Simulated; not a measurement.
# What other settings do to the phonons of WSeS monolayer, Janus

Which inputs matter for the phonons of WSeS monolayer, Janus, and which break the run?

Method: DFT PBEsol, scalar-relativistic, plane waves, PAW.

## 1. The structure

The cell holds 3 atoms: 1 W, 1 S and 1 Se. Cell: a = 3.207 Å, b = 3.207 Å, c = 30.400 Å, α = 90.0°, β = 90.0°, γ = 120.0°. Vacuum lies along c.

## 2. Zone-centre response

The cell comes from relaxations at this level that are not shown. The zone centre comes first: it holds the modes that light can see, as far as symmetry allows. The response to a homogeneous field gives the Born charges and the dielectric tensor, and its change with displacement the Raman tensors.

input.yaml reads:

```yaml
crystal:
  lattice:
    - [3.2069648559, 0.0, 0.0]
    - [-1.6034824279, 2.7773130343, 0.0]
    - [0.0, 0.0, 30.4]
  atoms:
    - { symbol: W, position: [0.3333333333, 0.6666666667, 0.3297467005] }
    - { symbol: S, position: [0.6666666667, 0.3333333333, 0.3801864976] }
    - { symbol: Se, position: [0.6666666667, 0.3333333333, 0.2736194334] }
  periodic: [true, true, false]
kpoints:
  mp_grid: { grid: [12, 12, 1] }
hamiltonian:
  xc: pbesol
scf:
  occupations: { method: fixed }
output:
  eigenvalues: true
phonons:
  method: dfpt
  dielectric: true
  raman: true
```

Run with:

```
$ dft run input.yaml --threads 8 --pin off --max-ram 14336MiB --backend cpu --events-out ev --progress --plain --runs-dir out
```

Numbers of over 12 decimals in the logs are rounded to 6 here.

Log:

```text
Warning: phonons.dielectric: true without phonons.rigid_motions: the static dielectric tensor ε⁰ will be withheld (ε∞, Z* and the rows of modes are given); for a crystal or a slab, whose only rigid motions are the translations, set phonons.rigid_motions: translations
Engine: dft, aarch64-unknown-linux-gnu
Pseudopotentials: kind: paw
Pseudopotential: W, paw, valence charge 14, recommended cutoff 420 eV (normal), W.paw
Pseudopotential: S, paw, valence charge 6, recommended cutoff 420 eV (normal), S.paw
Pseudopotential: Se, paw, valence charge 16, recommended cutoff 420 eV (normal), Se.paw
Functional definition: PBEsol
  exchange = pbesol_x
  correlation = pbesol_c
Crystal: 3 atoms, lattice volume = 270.765 Å³
Basis set: ecut = 420 eV, 5357 PW (Γ), exchange–correlation on 48×48×432 points (8 copies of the dense FFT grid, shifted against one another)
Bands: 22, of which v1, the nominal top of the filled ones, is band 18 counted from 1 (17 counted from 0)
Symmetry: 6 space group operations
k-points: 43 of 144 (irreducible under 2 space group operations, time reversal used)
Non-local potential: W, projectors of the file, l = 0: 3, l = 1: 2, l = 2: 2, l = 3: 1
Non-local potential: S, projectors of the file, l = 0: 2, l = 1: 2, l = 2: 2
Non-local potential: Se, projectors of the file, l = 0: 2, l = 1: 2, l = 2: 3, l = 3: 1
PAW form: soft (Blöchl's): semilocal exchange-correlation on the pseudo side does not see the compensation charge
PAW frozen core: W, regenerated for the run's functional, and the local potential with it (the file was generated under x = pbe(κ = 0.804, μ = 0.219515), c = pbe(β = 0.066725))
PAW frozen core: S, regenerated for the run's functional, and the local potential with it (the file was generated under x = pbe(κ = 0.804, μ = 0.219515), c = pbe(β = 0.066725))
PAW frozen core: Se, regenerated for the run's functional, and the local potential with it (the file was generated under x = pbe(κ = 0.804, μ = 0.219515), c = pbe(β = 0.066725))
PAW one-centre angular grid: W, 590 points (default); XC on 64 Gauss nodes
PAW one-centre angular grid: S, 110 points (default); XC on 64 Gauss nodes
PAW one-centre angular grid: Se, 590 points (default); XC on 64 Gauss nodes
Initial density: superposition of atomic densities (neutral atoms: chi_scale 0, normalization atom), corrected by the library's trained network
Initial wavefunctions: pseudopotential atomic-orbital guess
Functional: x = pbesol(κ = 0.804, μ = 0.123457), c = pbesol(β = 0.046)
SCF iter   1: F=—  HF=-16567.877031 eV  |F-HF|=—  |Δ(HF+E_count)|=         —  Δρ=3.85e-3  dr2=2.20e-1  ethr=1.77e-3  ⟨swp⟩=7.3  Hψ=5207  notcnv=0  defer=80
preconditioner: auto → Resta (q_TF=auto, 1.949 Å⁻¹)  ε∞=2.2  [insulator: Δε(μ)=1.842 eV  Ē_g=8.576 eV  n_scr=18 (ndim 8)  ℏωp=9.6 eV  f_vac=0.768  ε∞_Penn≈2.2  vacuum switching on, ρ_ref=5.3e-3 e/Å³]
SCF iter   2: F=—  HF=-16567.904128 eV  |F-HF|=—  |Δ(HF+E_count)|=   2.71e-2  Δρ=3.95e-3  dr2=4.56e-1  ethr=6.12e-4  ⟨swp⟩=4.2  Hψ=2063  notcnv=0  defer=82
SCF iter   3: F=—  HF=-16567.860919 eV  |F-HF|=—  |Δ(HF+E_count)|=   4.32e-2  Δρ=1.60e-3  dr2=2.21e-2  ethr=6.12e-4  ⟨swp⟩=3.2  Hψ=1230  notcnv=0  defer=85
SCF iter   4: F=—  HF=-16567.861648 eV  |F-HF|=—  |Δ(HF+E_count)|=   7.28e-4  Δρ=8.40e-4  dr2=1.69e-3  ethr=6.15e-5  ⟨swp⟩=3.2  Hψ=1725  notcnv=0  defer=85
SCF iter   5: F=—  HF=-16567.862697 eV  |F-HF|=—  |Δ(HF+E_count)|=   1.05e-3  Δρ=2.02e-4  dr2=1.10e-4  ethr=4.70e-6  ⟨swp⟩=3.0  Hψ=2042  notcnv=0  defer=86
SCF iter   6: F=—  HF=-16567.862708 eV  |F-HF|=—  |Δ(HF+E_count)|=   1.09e-5  Δρ=7.69e-5  dr2=1.56e-5  ethr=3.07e-7  ⟨swp⟩=3.5  Hψ=2136  notcnv=0  defer=86
SCF iter   7: F=—  HF=-16567.862715 eV  |F-HF|=—  |Δ(HF+E_count)|=   7.19e-6  Δρ=1.88e-5  dr2=1.97e-6  ethr=4.33e-8  ⟨swp⟩=3.4  Hψ=1746  notcnv=0  defer=86
SCF iter   8: F=—  HF=-16567.862706 eV  |F-HF|=—  |Δ(HF+E_count)|=   8.74e-6  Δρ=4.55e-6  dr2=1.05e-7  ethr=5.46e-9  ⟨swp⟩=3.0  Hψ=1886  notcnv=0  defer=84
SCF iter   9: F=—  HF=-16567.862706 eV  |F-HF|=—  |Δ(HF+E_count)|=   1.78e-7  Δρ=2.24e-6  dr2=1.69e-8  ethr=2.92e-10  ⟨swp⟩=3.3  Hψ=2090  notcnv=0  defer=84
SCF iter  10: F=—  HF=-16567.862706 eV  |F-HF|=—  |Δ(HF+E_count)|=   2.22e-8  Δρ=3.07e-7  dr2=4.23e-10  ethr=4.68e-11  ⟨swp⟩=3.2  Hψ=2099  notcnv=0  defer=82
SCF iter  11: F=-16567.862706 eV  HF=-16567.862706 eV  |F-HF|=2.33e-10  |Δ(HF+E_count)|=   1.27e-9  Δρ=1.09e-7  dr2=7.22e-11  ethr=1.00e-12  ⟨swp⟩=21.4  Hψ=9929  notcnv=0
SCF 1 converged in 11 iterations: F = -16567.862706 eV  dr2 = 7.22e-11
  greatest PAW one-centre occupation: 1.000 electrons in one spin orbital (limit 2), on the Se atom at site 2 (counted from 0), in its partial waves of l = 2
DFPT response loops at Γ: preconditioner auto → none (the input reference at scf.mixing.eps_inf says where Resta's filter doesn't serve); β = 0.50; Broyden in place of MSR1
── the response to a field inside a basis, on 18×18×2 k-points: an SCF that follows is theirs, and a resumed run solves both again ──
Bands: 19, of which v1, the nominal top of the filled ones, is band 18 counted from 1 (17 counted from 0)
k-points: 171
Initial density: handed on by an earlier stage of this run
Initial wavefunctions: pseudopotential atomic-orbital guess (no wavefunctions were taken with the density)
Eigensolver: Dense (171 Hₖ)
SCF iter   1: F=—  HF=-16567.853106 eV  |F-HF|=—  |Δ(HF+E_count)|=         —  Δρ=9.41e-5  dr2=5.26e-6  ethr=1.00e-1
preconditioner: auto → Resta (q_TF=auto, 1.949 Å⁻¹)  ε∞=2.6  [insulator: Δε(μ)=1.846 eV  Ē_g=7.625 eV  n_scr=18 (ndim 8)  ℏωp=9.6 eV  f_vac=0.769  ε∞_Penn≈2.6  vacuum switching on, ρ_ref=4.2e-3 e/Å³]
SCF iter   2: F=—  HF=-16567.853109 eV  |F-HF|=—  |Δ(HF+E_count)|=   2.46e-6  Δρ=4.85e-5  dr2=1.45e-6  ethr=1.46e-8
SCF iter   3: F=—  HF=-16567.853110 eV  |F-HF|=—  |Δ(HF+E_count)|=   1.13e-6  Δρ=7.94e-6  dr2=7.24e-7  ethr=4.02e-9
SCF iter   4: F=—  HF=-16567.853110 eV  |F-HF|=—  |Δ(HF+E_count)|=   6.83e-8  Δρ=3.04e-6  dr2=1.60e-7  ethr=2.01e-9
SCF iter   5: F=—  HF=-16567.853110 eV  |F-HF|=—  |Δ(HF+E_count)|=   8.13e-9  Δρ=1.37e-6  dr2=9.91e-9  ethr=4.44e-10
SCF iter   6: F=—  HF=-16567.853110 eV  |F-HF|=—  |Δ(HF+E_count)|=  5.46e-11  Δρ=5.31e-7  dr2=7.02e-10  ethr=2.75e-11
SCF iter   7: F=-16567.853110 eV  HF=-16567.853110 eV  |F-HF|=1.02e-10  |Δ(HF+E_count)|=  8.77e-10  Δρ=1.38e-7  dr2=5.86e-11  ethr=1.95e-12
SCF 1 converged in 7 iterations: F = -16567.853110 eV  dr2 = 5.86e-11
DFPT response loops at Γ: mixed as the last ones told, above
DFPT response loops at Γ: mixed as the last ones told, above
SCF converged after 11 iterations
Free energy (F): -16567.862706 eV
Harris-Foulkes:  -16567.862706 eV  (|F-HF|=2.33e-10)
Internal energy: -16567.862706 eV  (E = F + TS)
E sigma→0 (E₀):  -16567.862706 eV
Fermi energy:    -5.462495 eV
--- Per-component energies (eV) ---
  E_band       = -1144.108358
  E_kinetic    = 678.532433
  E_local      = -83683.257238  (includes V_loc(G=0)·N_el)
  E_nonlocal   = -560.512448
  E_hartree    = 41380.758666
  E_xc         = -465.830803
  E_vxc        = -425.576065  (∫ρ·V_xc dr)
  E_paw        = -10888.317079  (= ΣΔE_a)
  E_vpaw       = 85.188486  (= ΣTr[D̂ρ^β])
  E_aug_tail   = -0.000665  (compensation charges beyond the density's cutoff)
  E_ewald      = 36969.472235
  E_core_change = 1.292192  (= ΣΔE_core)
  E_smearing   = -0.000000  (= −TS)
  E_closure    = 0.000000  (closes the sum)
  Σ components = -16567.862706   (vs F -16567.862706, Δ=0.00e0)
--- Band table (eV; the first three rows and the last of 43) ---
  k-point 0: bands = [... 14 lower, -7.7593, -6.6845, -6.6845, -5.6004, -2.4203, -2.4203, -2.1487, -2.1487]
  k-point 1: bands = [... 14 lower, -7.9164, -6.8435, -6.7032, -5.6342, -2.6201, -2.5380, -2.3498, -2.1473]
  k-point 2: bands = [... 14 lower, -7.9040, -7.1193, -6.8643, -5.8524, -3.2179, -2.6073, -2.6035, -1.7216]
  k-point 42: bands = [... 14 lower, -8.9892, -8.7397, -7.3686, -5.9866, -3.1989, -2.2956, -2.1284, -0.4944]
--- Phonons (Γ-DFPT): 6 representative perturbations + reference, on 43 of 144 k-points (Σ response iterations 30) ---
  k mesh reduced under 2 symmetry operations, with k and −k counted as one. Each operation leaves every solved perturbation unchanged. A smaller set is not considered because the run solves the response to a homogeneous field
  ASR residual: 2.974e-4 → 0.000e0 eV/Å²; symmetrization residual: 1.589e-5 eV/Å²
  ASR residual per site (eV/Å²): 2.97e-4 6.38e-5 7.89e-6
  Γ frequencies (cm⁻¹): 0.00 0.00 0.00 202.57 202.57 280.62 331.02 331.02 418.85
  ε∞ (high-frequency dielectric tensor):
        3.771508     0.000000     0.000000
        0.000000     3.771508     0.000000
        0.000000     0.000000     1.175652
  α∞ (the layer's polarisability for a field applied outside it; Å, Gaussian; ε∞ is over the cell's 30.400 Å):
        6.704707     0.000000     0.000000
        0.000000     6.704707     0.000000
        0.000000     0.000000     0.424929
  ε⁰ (static dielectric tensor): not given — the deck does not say what the cell's rigid motions are, and on a molecule in a box or a wire the rigid rotations would enter the sum over the modes at Γ. For a crystal or a slab, whose only rigid motions are the translations, set phonons.rigid_motions: translations.
  Born effective charges Z* (e; rows j = field, columns β = displacement):
    site 0:
        -0.99208   -0.00000   -0.00000
        -0.00000   -0.99208   -0.00000
        -0.00000   -0.00000   -0.07090
    site 1:
         0.23554    0.00000    0.00000
         0.00000    0.23554   -0.00000
         0.00000   -0.00000    0.02867
    site 2:
         0.75654    0.00000    0.00000
         0.00000    0.75654    0.00000
         0.00000    0.00000    0.04223
  Z* charge neutrality: 1.143e-3 e pre-enforcement
  solved inside a basis spanned on kpoints, on 18×18×2 k-points transformed towards the longest dipole: ε∞ is read to err by 1.0e-2, Z* by 1.7e-2 e (field_mesh: kpoints solves on kpoints); Z* is corrected for what the basis lacks
  Raman tensors (in the event stream and the table raman_tensors.tsv): an entry may err by 1.1e-1 Å², one of the second-order susceptibility by 2.3e-2 pm/V (basis, points and sum rule); their sum over the sites missed zero by 2.818e-4 Å² ahead of its enforcement
  optical modes at Γ without the LO–TO term, one row a degenerate level:
      ω (cm⁻¹)  modes    IR ((D/Å)²/amu)  static Raman (Å⁴/amu)  depolarisation
        202.57      2             0.3422                12.9072           0.750
        280.62      1             0.0006               146.6287           0.112
        331.02      2             0.3191               160.0560           0.750
        418.85      1             0.0011                 0.1114           0.238
```

The job ended after 7.4 min (8 threads of Arm Neoverse V1, shared host; peak memory 3.7 GiB; 56 min of CPU time).

Reading the cycles: dr2 is the Hartree energy of the density residual (eV), the measure of convergence; HF is the Harris–Foulkes estimate of the energy, which meets the free energy F at convergence.

Numbers from this step:

- gap on the k-mesh: 1.826 eV
- sum-rule residual before enforcement: 2.97e-4 eV/Å²
- miss of the charge sum rule: 0.001143 e
- estimated error of the dielectric tensor: 0.01036
- estimated error of the Born charges: 0.01719 e
- point group: 3m
- area per atom: 2.969 Å²
- highest optical mode at the zone centre (no LO-TO term): 418.9 cm⁻¹
- lowest optical zone-centre mode: 202.6 cm⁻¹
- largest Born charge (third of the trace): -0.6850 e

Without the LO-TO term. Patterns of degenerate modes are one choice out of their space. The modes at Γ (shares of kinetic energy by element, %):

```csv
mode,frequency (cm⁻¹),symmetry,W %,S %,Se %
1,0.0,acoustic,62,11,27
2,0.0,acoustic,62,11,27
3,0.0,acoustic,62,11,27
4,202.6,E,16,13,71
5,202.6,E,16,13,71
6,280.6,A1,21,6,73
7,331.0,E,22,76,2
8,331.0,E,22,76,2
9,418.9,A1,17,83,0
```

Displacements in mode 5 (202.6 cm⁻¹), the largest set to 1:
```
W1   0.11 -0.31  0.00
S2   0.23 -0.67  0.00
Se3 -0.34  1.00  0.00
```

Displacements in mode 9 (418.9 cm⁻¹), the largest set to 1:
```
W1   0.00  0.00 -0.19
S2   0.00  0.00  1.00
Se3  0.00  0.00  0.03
```

Before it was imposed, the acoustic sum rule was missed by 3.0e-4 eV/Å² and the charge sum rule by 0.0011 e. Small misses are needed for a sound result but don't prove that mesh and cutoff are converged. The lowest optical mode is real, 203 cm⁻¹.

## 3. Response at finite wavevector

Stability and thermal properties need the whole zone. Linear response on a 6×6×1 q mesh gives force constants as far as a supercell of that size would, and the tensors from the zone-centre run are typed in so that the long-range dipole term is interpolated apart.

input.yaml, the sections that differ from step 2:

```yaml
phonons:
  method: dfpt
  qmesh: [6, 6, 1]
  temperatures: { t_max: 1000, t_step: 50 }
  qpath:
    path:
      - [0.0, 0.0, 0.0]
      - [0.5, 0.0, 0.0]
      - [0.33333333, 0.33333333, 0.0]
      - [0.0, 0.0, 0.0]
    npoints: 10
  isolated: true
  non_analytic_term:
    high_frequency_dielectric_tensor: [[3.7715, 0.0, 0.0], [0.0, 3.7715, 0.0], [0.0, 0.0, 1.1757]]
    born_effective_charges:
      - { species: W, tensor: [[-0.9921, 0.0, 0.0], [0.0, -0.9921, 0.0], [0.0, 0.0, -0.0709]] }
      - { species: S, tensor: [[0.2355, 0.0, 0.0], [0.0, 0.2355, 0.0], [0.0, 0.0, 0.0287]] }
      - { species: Se, tensor: [[0.7565, 0.0, 0.0], [0.0, 0.7565, 0.0], [0.0, 0.0, 0.0422]] }
    source: "zone-centre run at this cell"
# crystal, kpoints, hamiltonian, scf, output: as in step 2
```

Log:

```text
Warning: phonons: the dynamical matrix that this run interpolates holds no multipole term above the dipole-dipole one, and a site of this crystal is no centre of inversion, so its interpolated transverse optical and acoustic branches and sound speeds can stay off near Gamma, and the density of states and the thermodynamics with them. What a run solves at a wave vector of phonons.qpoints, Gamma apart, where the deck admits one, is free of this, and under fd what a larger phonons.supercell samples
[...]
Crystal: 3 atoms, lattice volume = 270.765 Å³
Basis set: ecut = 420 eV, 5357 PW (Γ), exchange–correlation on 48×48×432 points (8 copies of the dense FFT grid, shifted against one another)
Bands: 22, of which v1, the nominal top of the filled ones, is band 18 counted from 1 (17 counted from 0)
Symmetry: 6 space group operations
k-points: 19 of 144 (time reversal used)
[...]
SCF iter   1: F=—  HF=-16567.876932 eV  |F-HF|=—  |Δ(HF+E_count)|=         —  Δρ=3.85e-3  dr2=2.21e-1  ethr=1.77e-3  ⟨swp⟩=7.2  Hψ=2282  notcnv=0  defer=35
[...]
SCF iter  13: F=-16567.862706 eV  HF=-16567.862706 eV  |F-HF|=4.73e-11  |Δ(HF+E_count)|=  1.46e-11  Δρ=2.44e-8  dr2=6.81e-12  ethr=1.00e-12  ⟨swp⟩=9.0  Hψ=2200  notcnv=0
SCF 1 converged in 13 iterations: F = -16567.862706 eV  dr2 = 6.81e-12
[...]
NSCF: frozen V_eff on 19 k-points
[...]
DFPT response loops at q = (0, 0, 0) (fractional): preconditioner auto → none (the input reference at scf.mixing.eps_inf says where Resta's filter doesn't serve); β = 0.50; Broyden in place of MSR1
[...]
SCF converged after 13 iterations
Free energy (F): -16567.862706 eV
[...]
Internal energy: -16567.862706 eV  (E = F + TS)
E sigma→0 (E₀):  -16567.862706 eV
Fermi energy:    -5.462489 eV
[...]
--- Band table (eV; the first three rows and the last of 19) ---
  k-point 0: bands = [... 14 lower, -7.7592, -6.6845, -6.6845, -5.6004, -2.4203, -2.4203, -2.1487, -2.1487]
  k-point 1: bands = [... 14 lower, -7.9164, -6.8435, -6.7032, -5.6342, -2.6201, -2.5380, -2.3498, -2.1473]
  k-point 2: bands = [... 14 lower, -7.9040, -7.1193, -6.8643, -5.8524, -3.2179, -2.6073, -2.6035, -1.7216]
  k-point 18: bands = [... 14 lower, -9.2675, -8.7818, -7.8099, -5.4625, -3.6314, -2.3716, -1.5501, 0.0003]
--- Phonons (Γ-DFPT): 6 representative perturbations + reference (Σ response iterations 27) ---
  ASR residual: 7.749e-5 → 0.000e0 eV/Å²; symmetrization residual: 1.574e-5 eV/Å²
  ASR residual per site (eV/Å²): 7.75e-5 2.13e-5 2.66e-5
  Γ frequencies (cm⁻¹): 0.00 0.00 0.00 202.57 202.57 280.62 331.02 331.02 418.85
--- Phonons (arbitrary-q DFPT): 7 irreducible q on the 6×6×1 mesh ---
  q = [0.0000, 0.0000, 0.0000] (star 1, of the zone-centre solve; hermiticity 1.01e-6, symmetrization 2.73e-11): -0.00 -0.00 0.00 202.57 202.57 280.62 331.02 331.02 418.85
  q = [0.0000, 0.1667, 0.0000] (star 6, 9 solved perturbations on 78 of 144 k-point pairs; hermiticity 8.01e-7, symmetrization 4.31e-10): 35.56 61.14 93.44 207.84 218.70 272.54 330.58 337.67 403.37
[...]
q = [0.1667, 0.1667, 0.0000] (star 6, 6 solved perturbations in 666 linear systems a pass and spin channel, the states on 144 of 144 k-point pairs; hermiticity 2.77e-7, symmetrization 5.22e-10): 80.09 103.72 129.27 218.14 229.00 262.32 331.23 344.72 383.95
[...]
sum rule: each row above includes the acoustic sum rule's correction from the zone centre's row sums; it moved no ω² by more than (0.42 cm⁻¹)²
  mesh force constants: q→R imaginary residual 8.36e-19; ASR residual 7.749e-5 → 0.000e0 eV/Å²; symmetrization residual 2.132e-14 eV/Å²
  interpolated dispersion: 31 rows × 9 modes
  density of states and harmonic sums: on the 24×24×1 q-mesh, interpolated from the force constants of a 6×6×1 supercell (with the dipole–dipole term of supplied tensors)
  largest difference from the sums on the solved wave vectors: F 2.79e-2 eV, S 3.47e-5 and C_V 6.73e-6 eV/K
  zero-point energy: 0.129960 eV/cell   skipped modes (ω ≤ 0): 3   left out of the sums: 5.79e-4 of the cell's modes: C_V's classical limit lies that fraction below 3 k_B per atom; for a crystal, a wire or a layer, F and S can be off by more, and a phonons.interpolated_qmesh denser along its periods is the remedy for the sampling
```

It took 7.7 min on 8 threads; peak memory 2.4 GiB.

Numbers from this step:

- sum-rule residual before enforcement: 7.75e-5 eV/Å²
- lowest frequency on the path: 0 cm⁻¹
- highest frequency on the path or at a solved wavevector: 418.9 cm⁻¹
- mean frequency: 232.9 cm⁻¹
- lowest mode on the q mesh (acoustic modes at Γ apart): 35.56 cm⁻¹
- zero-point energy per atom: 43.32 meV
- heat capacity at 300 K: 22.15 J/(mol atoms K)
- vibrational entropy at 300 K: 27.08 J/(mol atoms K)
- edges of the widest gap between branches, on path and mesh: 280.6, 327.6 cm⁻¹

Frequencies (cm⁻¹) solved at each irreducible wavevector; negative means imaginary. Frequencies by wavevector, by row:

```csv
q in reciprocal lattice units,star,mode 1,mode 2,mode 3,mode 4,mode 5,mode 6,mode 7,mode 8,mode 9
0 0 0,1,0,0,0,202.6,202.6,280.6,331,331,418.9
0 0.1667 0,6,35.6,61.1,93.4,207.8,218.7,272.5,330.6,337.7,403.4
0 0.3333 0,6,97.8,100.3,143.8,216,233.4,260.4,328.4,349.5,379.6
0 -0.5 0,3,111.1,129.9,150.6,219.4,236.3,254.8,327.6,356.3,371.7
0.1667 0.1667 0,6,80.1,103.7,129.3,218.1,229,262.3,331.2,344.7,383.9
0.1667 0.3333 0,12,120.7,126.9,144.2,228,235.9,250.4,334,352.5,367.4
0.3333 0.3333 0,2,120.7,133.2,157.5,232.4,239.2,243.8,345.1,348.4,358.1
```

Symmetry leaves 7 wavevectors to solve. The lowest mode among them, the acoustic zeros apart, lies at q = (0, 0.167, 0) and is real, 35.6 cm⁻¹.

(Continued in part 2 of 2.)

[Logs are printed without paths, hosts, clocks, repeated set-up lines and the standing remarks that a program may print on its own settings, such as how far it seeks lower states.]

[Hosts, paths, dates, database ids (printed as entryN), source tags and the programs' standing remarks are cut or masked in the printed files.]
